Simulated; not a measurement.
# NaVSe3 (model cell, started as cubic perovskite with V in the octahedra), mode at q = (0, 0, -0.5) of 122.6i cm⁻¹, pattern of space group no. 63: energy from the parent against largest atomic shift, fitted and tested on a withheld row

System: NaVSe3 (model cell, started as cubic perovskite with V in the octahedra), mode at q = (0, 0, -0.5) of 122.6i cm⁻¹, pattern of space group no. 63, 2 Na, 2 V and 6 Se in the cell. Cell as run: a = 4.893, b = 4.893, c = 9.786 Å, angles 90.0, 90.0, 90.0°, 10 atoms. From the study “NaVSe3 (model cell, started as cubic perovskite with V in the octahedra): following an unstable mode”.

Method: DFT PBE, scalar-relativistic, plane waves, PAW; PAW set soft_1. Settings shared by all rows: cutoff 420 eV, Methfessel-Paxton occupations, smearing width 0.2 eV. Of the 5 patterns followed to their end from this parent, this one ends 29.7 meV/atom above the lowest, Amm2. Another end point lies within 1 meV/atom; how such a difference moves with mesh and cutoff was not tested. Each path keeps the symmetry of its pattern, so a lower phase may lie along a pattern not tried. The phonon runs are without spin polarisation, although V often carries a moment. A phonon run warned that its eigensolver left some bands unconverged in a pass. The starting cell was built on a prototype and not taken from a measurement, so the phase need not exist.

Results; the value marked ? is withheld:

```tsv
largest atomic shift (Å)	energy from the parent (meV/atom)
0	0.00
0.04	-0.51
0.08	-1.85
0.14	?
0.22	-10.63
0.32	-17.62
0.45	-13.84
0.6	25.82
```

Q: What energy from the parent should the row at largest atomic shift = 0.14 Å hold? Fit a suitable law to the other rows.

**Law.** Measured from the parent, where it is zero, the energy is expanded in even powers of the amplitude, as for a mode whose two signs are alike. In symbols, E = c2 u² + c4 u⁴ + c6 u⁶, with energy from the parent in meV/atom.

**Fit.** Least squares on 6 rows gives c2 = -280.916, c4 = 1135.25 and c6 = -432.303.

```tsv
largest atomic shift (Å)	computed	fit	computed − fit
0.04	-0.51	-0.447	-0.063
0.08	-1.85	-1.751	-0.099
0.22	-10.63	-10.986	0.356
0.32	-17.62	-17.326	-0.294
0.45	-13.84	-13.923	0.083
0.6	25.82	25.829	-0.009
```

The quadratic term is negative, so the parent is unstable along this mode; the fit's minimum lies at u = 0.366 Å, 18.3 meV/atom down.

**Prediction.** At largest atomic shift = 0.14 Å the law predicts -5.073 meV/atom. The computed value is -4.79 meV/atom, 0.283 above the prediction. The row lies between fitted rows, so this is an interpolation. The miss is 1.4 times the rms residual of the fit, 0.197.

Measured cost of this study's runs, whether or not they are used above (PBE, NaVSe3, cutoff 420 eV), all on 4 threads of Arm Neoverse V1, shared host:

| run | atoms | k-mesh | q-mesh | runs | wall time |
| --- | --- | --- | --- | --- | --- |
| SCF | 5 | 4×4×4 | – | 1 | 1.5 s |
| cell relaxation | 5 | 8×8×8 | – | 5 | 8.4 s to 16 min each |
| DFPT phonons | 5 | 8×8×8 | – | 1 | 1.8 min |
| DFPT phonons | 5 | 8×8×8 | 2×2×2 | 1 | 8.6 min |
| SCF | 5 | 8×8×8 | – | 23 | 3.6 to 25 s each |
| cell relaxation | 5 | 8×8×6 | – | 1 | 53 s |
| DFPT phonons | 5 | 8×8×6 | – | 1 | 3.3 min |
| cell relaxation | 5 | 9×9×9 | – | 1 | 72 s |
| DFPT phonons | 5 | 9×9×9 | – | 1 | 8.8 min |
| cell relaxation | 5 | 8×6×6 | – | 1 | 1.9 min |
| DFPT phonons | 5 | 8×6×6 | – | 1 | 11 min |
| SCF | 10 | 8×8×4 | – | 8 | 16 to 24 s each |

[Logs are printed without paths, hosts, clocks, repeated set-up lines and the standing remarks that a program may print on its own settings, such as how far it seeks lower states.]

[Hosts, paths, dates, database ids (printed as entryN), source tags and the programs' standing remarks are cut or masked in the printed files.]
